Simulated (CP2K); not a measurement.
# Core excitations of trifluorosilane

Aim: the absorption lines of gas-phase trifluorosilane (Si L₂,₃ and F K edges), atom by atom, and how they depend on functional, basis and the core-level correction.

Program: CP2K 2026.2. Level of theory: linear-response TDDFT with core-valence separation, all-electron GAPW. Results are calculated unless marked as measured.

## (1) The structure

Bond lengths: F1–Si2 1.602 Å, Si2–F3 1.602 Å, Si2–F4 1.602 Å, Si2–H5 1.485 Å. Angles: F1–Si2–F3 109.2°, F1–Si2–F4 109.2°, F1–Si2–H5 109.7°, F3–Si2–F4 109.2°, F3–Si2–H5 109.7°, F4–Si2–H5 109.7°.

## (2) Relaxing the start structure

The start structure is a rough guess, built from the bonding pattern.

The input, run.inp:

```
&GLOBAL
  PROJECT mol
  RUN_TYPE GEO_OPT
  PRINT_LEVEL LOW
  PREFERRED_DIAG_LIBRARY SCALAPACK
&END GLOBAL
&MOTION
  &GEO_OPT
    OPTIMIZER BFGS
    MAX_ITER 60
    MAX_FORCE 6.0E-4
    MAX_DR 6.0E-3
    RMS_DR 3.0E-3
  &END GEO_OPT
&END MOTION
&FORCE_EVAL
  &DFT
    BASIS_SET_FILE_NAME BASIS_MOLOPT_UZH
    POTENTIAL_FILE_NAME POTENTIAL_UZH
    CHARGE 0
    &MGRID
      CUTOFF 320
      REL_CUTOFF 40
    &END MGRID
    &SCF
      EPS_SCF 1.0E-6
      MAX_SCF 60
    &END SCF
    &XC
      &XC_FUNCTIONAL PBE
      &END XC_FUNCTIONAL
    &END XC
  &END DFT
  &SUBSYS
    &CELL
      ABC 10 10 10
      PERIODIC XYZ
    &END CELL
    &TOPOLOGY
      &CENTER_COORDINATES
      &END CENTER_COORDINATES
    &END TOPOLOGY
    &COORD
      F    -0.679100    1.371300   -0.444300
      Si    0.003700    0.000400    0.026900
      F    -0.947900   -1.226600   -0.368600
      F     1.415800   -0.167300   -0.711700
      H     0.207500    0.022100    1.497700
    &END COORD
    &KIND F
      BASIS_SET TZV2P-MOLOPT-PBE-GTH-q7
      POTENTIAL GTH-PBE-q7
    &END KIND
    &KIND Si
      BASIS_SET TZV2P-MOLOPT-PBE-GTH-q4
      POTENTIAL GTH-PBE-q4
    &END KIND
    &KIND H
      BASIS_SET TZV2P-MOLOPT-PBE-GTH-q1
      POTENTIAL GTH-PBE-q1
    &END KIND
  &END SUBSYS
&END FORCE_EVAL
```

The run is started by

```sh
OMP_NUM_THREADS=2 cp2k.psmp -i run.inp -o run.out
```

Numbers of over 12 decimals in the logs are rounded to 6 here.

Log:

```text
 [... set-up and first SCF ...]
    13 DIIS/Diag.  0.13E-05    0.4     0.00000063       -77.4442293073 -1.34E-12
  *** SCF run converged in    13 steps ***
  Electronic density on regular grids:        -25.9999948843        0.0000051157
  Core density on regular grids:               25.9999999989       -0.0000000011
  Total charge density on r-space grids:        0.0000051146
  Total charge density g-space grids:           0.0000051146
  Overlap energy of the core charge distribution:               2.65355e-08
[...]
Total charge density on r-space grids:        0.0000050101
  Total charge density g-space grids:           0.0000050101
  Overlap energy of the core charge distribution:               4.27823e-08
  Self energy of the core charge distribution:               -204.724538
  Core Hamiltonian energy:                                     57.317116
  Hartree energy:                                              85.635428
  Exchange-correlation energy:                                -15.674165
  Total energy:                                               -77.446158
 ENERGY| Total FORCE_EVAL ( QS ) energy [hartree]            -77.446158
```

Wall time 86 s (2 threads of Arm Neoverse V1, shared host); peak memory 0.59 GiB.

The optimisation converged. Bond lengths (Å): F1–Si2 1.583, Si2–F3 1.581, Si2–F4 1.583, Si–H 1.467.

## (3) Si L₂,₃ edge, PBEh(45%), aug-pc-2

One atom of each bonding pattern is excited: Si2 (bonded to 3 F and H).

The input, run.inp:

```
&GLOBAL
  PROJECT mol
  RUN_TYPE ENERGY
  PRINT_LEVEL LOW
  PREFERRED_DIAG_LIBRARY SCALAPACK
&END GLOBAL
&FORCE_EVAL
  &DFT
    BASIS_SET_FILE_NAME EMSL_BASIS_SETS
    POTENTIAL_FILE_NAME POTENTIAL
    AUTO_BASIS RI_XAS MEDIUM
    CHARGE 0
    &MGRID
      CUTOFF 300
      REL_CUTOFF 50
      NGRIDS 5
    &END MGRID
    &QS
      METHOD GAPW
    &END QS
    &POISSON
      PERIODIC NONE
      PSOLVER WAVELET
    &END POISSON
    &SCF
      SCF_GUESS ATOMIC
      EPS_SCF 1.0E-07
      MAX_SCF 60
    &END SCF
    &RELATIVISTIC
      METHOD ZORA
      ZORA_TYPE MP
      TRANSFORMATION ATOM
    &END RELATIVISTIC
    &XC
      &XC_FUNCTIONAL
        &HYB_GGA_XC_PBEH
          _BETA 0.45
        &END HYB_GGA_XC_PBEH
      &END XC_FUNCTIONAL
      &HF
        FRACTION 0.45
        &MEMORY
          MAX_MEMORY 3600
        &END MEMORY
      &END HF
    &END XC
    &XAS_TDP
      &DONOR_STATES
        DEFINE_EXCITED BY_INDEX
        ATOM_LIST 2
        STATE_TYPES 2p
        N_SEARCH 8
        LOCALIZE
      &END DONOR_STATES
      TAMM_DANCOFF T
      N_EXCITED 16
      EXCITATIONS RCS_SINGLET
      EXCITATIONS RCS_TRIPLET
      SOC
      GRID Si 150 200
      &KERNEL
        RI_REGION 3
        &XC_FUNCTIONAL
          &HYB_GGA_XC_PBEH
            _BETA 0.45
          &END HYB_GGA_XC_PBEH
        &END XC_FUNCTIONAL
        &EXACT_EXCHANGE
          FRACTION 0.45
        &END EXACT_EXCHANGE
      &END KERNEL
    &END XAS_TDP
    &LOCALIZE
    &END LOCALIZE
  &END DFT
  &SUBSYS
    &CELL
      ABC 11 11 11
      PERIODIC NONE
    &END CELL
    &TOPOLOGY
      &CENTER_COORDINATES
      &END CENTER_COORDINATES
    &END TOPOLOGY
    &COORD
      F    -0.689438    1.346856   -0.421942
      Si    0.008347    0.002844    0.039215
      F    -0.938214   -1.196507   -0.366688
      F     1.376701   -0.174596   -0.737476
      H     0.242604    0.021402    1.486892
    &END COORD
    &KIND F
      BASIS_SET aug-pc-2
      POTENTIAL ALL
    &END KIND
    &KIND Si
      BASIS_SET aug-pc-2
      POTENTIAL ALL
    &END KIND
    &KIND H
      BASIS_SET aug-pc-2
      POTENTIAL ALL
    &END KIND
  &END SUBSYS
&END FORCE_EVAL
```

Log:

```text
[banner, memory and clock lines left out]
 [... set-up lines ...]
 [... banner ...]
 TOTAL NUMBERS AND MAXIMUM NUMBERS
  Total number of            - Atomic kinds:                                   3
                             - Atoms:                                          5
                             - Shell sets:                                    61
                             - Shells:                                        67
                             - Primitive Cartesian functions:                111
                             - Cartesian basis functions:                    249
                             - Spherical basis functions:                    211
  Maximum angular momentum of the orbital basis functions:                     3
 SCF PARAMETERS         Density guess:                                    ATOMIC
                        max_scf:                                              60
                        max_scf_history:                                       0
                        max_diis:                                              4
                        eps_scf:                                        1.00E-07
                        eps_scf_history:                                0.00E+00
                        eps_diis:                                       1.00E-01
                        eps_eigval:                                     1.00E-05
                        level_shift [a.u.]:                             0.000000
                        Mixing method:                           DIRECT_P_MIXING
                        No outer SCF
 Extrapolation method: initial_guess
 Number of electrons:                                                         42
 Number of occupied orbitals:                                                 21
 Number of molecular orbitals:                                                21
 Number of orbital functions:                                                211
 Number of independent orbital functions:                                    211
 SCF WAVEFUNCTION OPTIMIZATION
  Step     Update method      Time    Convergence         Total energy    Change
     1 P_Mix/Diag. 0.40E+00   22.2     0.53490255      -591.0460383421 -5.91E+02
     2 P_Mix/Diag. 0.40E+00    2.3     0.33978224      -590.9030366995  1.43E-01
     3 P_Mix/Diag. 0.40E+00    2.3     0.22044001      -590.8482541549  5.48E-02
     4 P_Mix/Diag. 0.40E+00    2.3     0.14480717      -590.8286318830  1.96E-02
     5 P_Mix/Diag. 0.40E+00    2.3     0.09564761      -590.8218730731  6.76E-03
     6 DIIS/Diag.  0.35E-02    2.3     0.07503709      -590.8197095725  2.16E-03
     7 DIIS/Diag.  0.27E-03    2.3     0.00022075      -590.8193648504  3.45E-04
     8 DIIS/Diag.  0.52E-04    2.3     0.00020958      -590.8193650400 -1.90E-07
     9 DIIS/Diag.  0.48E-04    2.3     0.00017121      -590.8193650427 -2.67E-09
    10 DIIS/Diag.  0.39E-04    2.3     0.00007828      -590.8193650441 -1.40E-09
    11 DIIS/Diag.  0.25E-05    2.3     0.00000145      -590.8193650478 -3.69E-09
    12 DIIS/Diag.  0.96E-06    2.3     0.00000040      -590.8193650478 -7.73E-12
    13 DIIS/Diag.  0.45E-06    2.3     0.00000019      -590.8193650478 -2.61E-12
    14 DIIS/Diag.  0.40E-07    2.3     0.00000002      -590.8193650478  2.96E-12
  *** SCF run converged in    14 steps ***
  Electronic density on regular grids:        -28.1810252677       13.8189747323
  Core density on regular grids:               42.0000000000        0.0000000000
  Hard and soft densities (Lebedev):         -256.6749059212     -242.8559351727
  Total Rho_soft + Rho1_hard - Rho1_soft      -41.9999960163
  Total charge density (r-space):               0.0000039837
  Total Rho_soft + Rho0_soft (g-space):         0.0000039348
  Overlap energy of the core charge distribution:               1.95021e-07
  Self energy of the core charge distribution:               -440.761050
  Core Hamiltonian energy:                                   -176.379482
  Hartree energy:                                              96.679845
  Exchange-correlation energy:                                -10.006421
  Hartree-Fock Exchange energy:                               -23.004460
  GAPW| Exc from hard and soft atomic rho1:                   -19.532694
  GAPW| local Eh = 1 center integrals:                        -17.815103
  Total energy:                                              -590.819365
  !===========================================================================!
  !                              XAS TDP                                      !
  !    Starting TDDFPT driven X-rays absorption spectroscopy calculations     !
  !===========================================================================!
  # Create and initialize the XAS_TDP environment
 LOCALIZE| The spread relative to a set of orbitals is computed
 LOCALIZE| Orbitals to be localized: Those with index between          1 and        8
 LOCALIZE| Spread defined by the Berry phase operator
 LOCALIZE| Optimal unitary transformation generated by Jacobi algorithm
  XAS_TDP| Reference calculation: Restricted Closed-Shell Kohn-Sham
  XAS_TDP| Tamm-Dancoff Approximation (TDA): On
  XAS_TDP| Transition Dipole Representation: VELOCITY
  XAS_TDP| EPS_PGF_XAS: 1.0E-05 (= EPS_PGF_ORB)
  XAS_TDP| EPS_FILTER: 1.0E-10
  XAS_TDP| Radial Grid(s) Info: Kind,  na,  nr
                                  Si, 150, 200
  XAS_TDP| RI Region's Radius:  3.00 Ang
  XAS_TDP| XC Kernel Functional(s) used for the kernel:
 [... set-up lines ...]
  XAS_TDP| Exact Exchange Kernel: Yes
  EXACT_EXCHANGE| Scale: 0.450
  EXACT_EXCHANGE| Potential : Coulomb
  EXACT_EXCHANGE| EPS_SCREENING: 1.0E-08
  XAS_TDP| Overlap matrix occupation:  1.00
  # Localizing core orbitals for better identification
    Spread Functional     sum_in -w_i ln(|z_in|^2)    sum_in w_i(1-|z_in|^2)
                          sum_in w_i(1-|z_in|^2)/n
    Initial Spread (Berry) :                 2.1531066279        2.1397082052
                                             0.2674635256
    Localization by iterative Jacobi rotation
    Localization  for spin   1 converged in    921 iterations
    Spread Functional     sum_in -w_i ln(|z_in|^2)    sum_in w_i(1-|z_in|^2)
                          sum_in w_i(1-|z_in|^2)/n
    Total Spread (Berry) :                   1.3141535227        1.3088061555
                                             0.1636007694
  # Diagonalize localized MOs wrt the KS matrix in the subspace of each excited
    atom for better donor state identification.
  # Assign the relevant subset of the    8  lowest energy MOs to excited atoms
                    Associated    Associated        Distance to   MO spread (Ang^2)
  Spin  MO index    atom index     atom kind    MO center (Ang)   -w_i ln(|z_ij|^2)
     1         1             2            Si          4.344E-06           4.705E-03
     1         5             2            Si          1.458E-03           1.074E-01
     1         6             2            Si          4.307E-04           1.017E-01
     1         7             2            Si          4.065E-04           1.017E-01
     1         8             2            Si          9.962E-04           1.014E-01
  # Integrating the xc kernel on the atomic grids ...
      Excited atom, natoms in RI_REGION:
                 2                    5
  # Computing the RI 3-center Coulomb integrals ...
  # Computing the RI 3-center Exchange integrals for batch    1(/   1) of 1 atoms of kind: Si
  # Start of calculations for donor state of type 2p for atom   2 of kind Si
    The following localized MO(s) have been associated with the donor state(s)
    based on the overlap with the components of a minimal STO basis:
                                             Spin   MO index     overlap(sum)
                                                1          6          1.49973
                                                1          7          1.49075
                                                1          8          1.17443
    The next best overlap for spin 1 is 0.00586 for MO with index    5
    Mulliken population analysis retricted to the associated MO(s) yields:
                                                  Spin  MO index     charge
                                                     1         6      1.001
                                                     1         7      1.001
                                                     1         8      1.001
    Calculations done:
    First singlet XAS excitation energy (eV):                103.746642
    First triplet XAS excitation energy (eV):                103.371465
    First SOC XAS excitation energy (eV):                    103.247036
  !===========================================================================!
  !     End of TDDFPT driven X-rays absorption spectroscopy calculations      !
  !===========================================================================!
 ENERGY| Total FORCE_EVAL ( QS ) energy [hartree]           -590.819365
```

Wall time 65 s (2 threads); peak memory 2.5 GiB.

211 basis functions. The leading line of an atom is its first one with 35 % of the strongest within 2.5 eV of its lowest line over the strength cut. The first lines with a strength over 0.0003, states within 0.01 eV together:

| atom | energy (eV) | states | strength, one atom |
| --- | --- | --- | --- |
| Si2 (bonded to 3 F and H) | 103.25 | 3 | 0.0003 |
|  | 103.47 | 1 | 0.0007 |
|  | 103.51 | 1 | 0.0008 |
|  | 103.52 | 1 | 0.0013 |
|  | 103.56 | 1 | 0.0041 |
|  | 103.58 | 2 | 0.0011 |
|  | 103.62 | 1 | 0.0043 |

Broadened with Gaussians of full width 0.5 eV, alike atoms added (oscillator strength per eV; rows of zeros left out):

| E (eV) | sum |
| --- | --- |
| 103.00 | 0.001 |
| 103.25 | 0.009 |
| 103.50 | 0.035 |
| 103.75 | 0.065 |
| 104.00 | 0.066 |
| 104.25 | 0.071 |
| 104.50 | 0.068 |
| 104.75 | 0.031 |
| 105.00 | 0.016 |
| 105.25 | 0.010 |
| 105.50 | 0.009 |
| 105.75 | 0.006 |
| 106.00 | 0.015 |
| 106.25 | 0.022 |
| 106.50 | 0.016 |
| 106.75 | 0.015 |
| 107.00 | 0.016 |
| 107.25 | 0.021 |
| 107.50 | 0.014 |
| 107.75 | 0.010 |
| 108.00 | 0.011 |
| 108.25 | 0.013 |
| 108.50 | 0.018 |
| 108.75 | 0.015 |
| 109.00 | 0.013 |

## (4) GW2X correction, Si L₂,₃ edge

Changed: GW2X switched on. The orbitals of the earlier run with this functional and basis are copied in, so most of the SCF is skipped.

Changes to run.inp since step 3:

```diff
@@ -25,3 +25,3 @@
     &SCF
-      SCF_GUESS ATOMIC
+      SCF_GUESS RESTART
       EPS_SCF 1.0E-07
@@ -72,2 +72,4 @@
       &END KERNEL
+      &GW2X
+      &END GW2X
     &END XAS_TDP
```

Log:

```text
 [... SCF ...]
 Total energy:                                              -590.819365
 [...]
  # Start of calculations for donor state of type 2p for atom   2 of kind Si
    The following localized MO(s) have been associated with the donor state(s)
    based on the overlap with the components of a minimal STO basis:
                                             Spin   MO index     overlap(sum)
                                                1          6          1.49973
                                                1          7          1.49075
                                                1          8          1.17443
    The next best overlap for spin 1 is 0.00586 for MO with index    5
    Mulliken population analysis retricted to the associated MO(s) yields:
                                                  Spin  MO index     charge
                                                     1         6      1.001
                                                     1         7      1.001
                                                     1         8      1.001
    - GW2X correction for donor MO with spin  1 and MO index    6:
                             iteration                convergence (eV)
                                     1                        0.973449
                                     2                        3.729536
                                     3                        0.295456
                                     4                        0.250248
[...]
Final GW2X shift for this donor MO (eV):   3.620742
    - GW2X correction for donor MO with spin  1 and MO index    7:
                             iteration                convergence (eV)
[...]
Final GW2X shift for this donor MO (eV):   3.624411
    - GW2X correction for donor MO with spin  1 and MO index    8:
                             iteration                convergence (eV)
[...]
6                        0.171773
                                     7                        0.006240
      Final GW2X shift for this donor MO (eV):   3.594232
    Calculations done:
    First singlet XAS excitation energy (eV):                107.341009
    First triplet XAS excitation energy (eV):                106.992780
    First SOC XAS excitation energy (eV):                    106.863567
    Ionization potentials for XPS (GW2X + SOC):              110.848308
                                                             110.274964
                                                             110.198785
  !===========================================================================!
  !     End of TDDFPT driven X-rays absorption spectroscopy calculations      !
  !===========================================================================!
 ENERGY| Total FORCE_EVAL ( QS ) energy [hartree]           -589.396813
```

It took 39 s on 2 threads; peak memory 2.8 GiB; 69 s of CPU time.

The closing ENERGY line (-589.397 Ha) differs from the SCF total energy (-590.819 Ha); it is printed after the GW2X step and isn't used here.

The lowest line over the strength cut lies at 107.07 eV, against 103.25 eV (PBEh(45%), aug-pc-2).

Core ionisation energies at this level: Si2 110.20/110.27/110.85 eV; the 2p½ level lies 0.61 eV above the 2p3/2 pair.

[end of part 1 of 3]

[Banner, clock and machine lines of the logs are left out without a mark of their own.]

[Logs are printed without paths, hosts, clocks, repeated set-up lines and the standing remarks that a program may print on its own settings, such as how far it seeks lower states.]

[Hosts, paths, dates, database ids (printed as entryN), source tags and the programs' standing remarks are cut or masked in the printed files.]
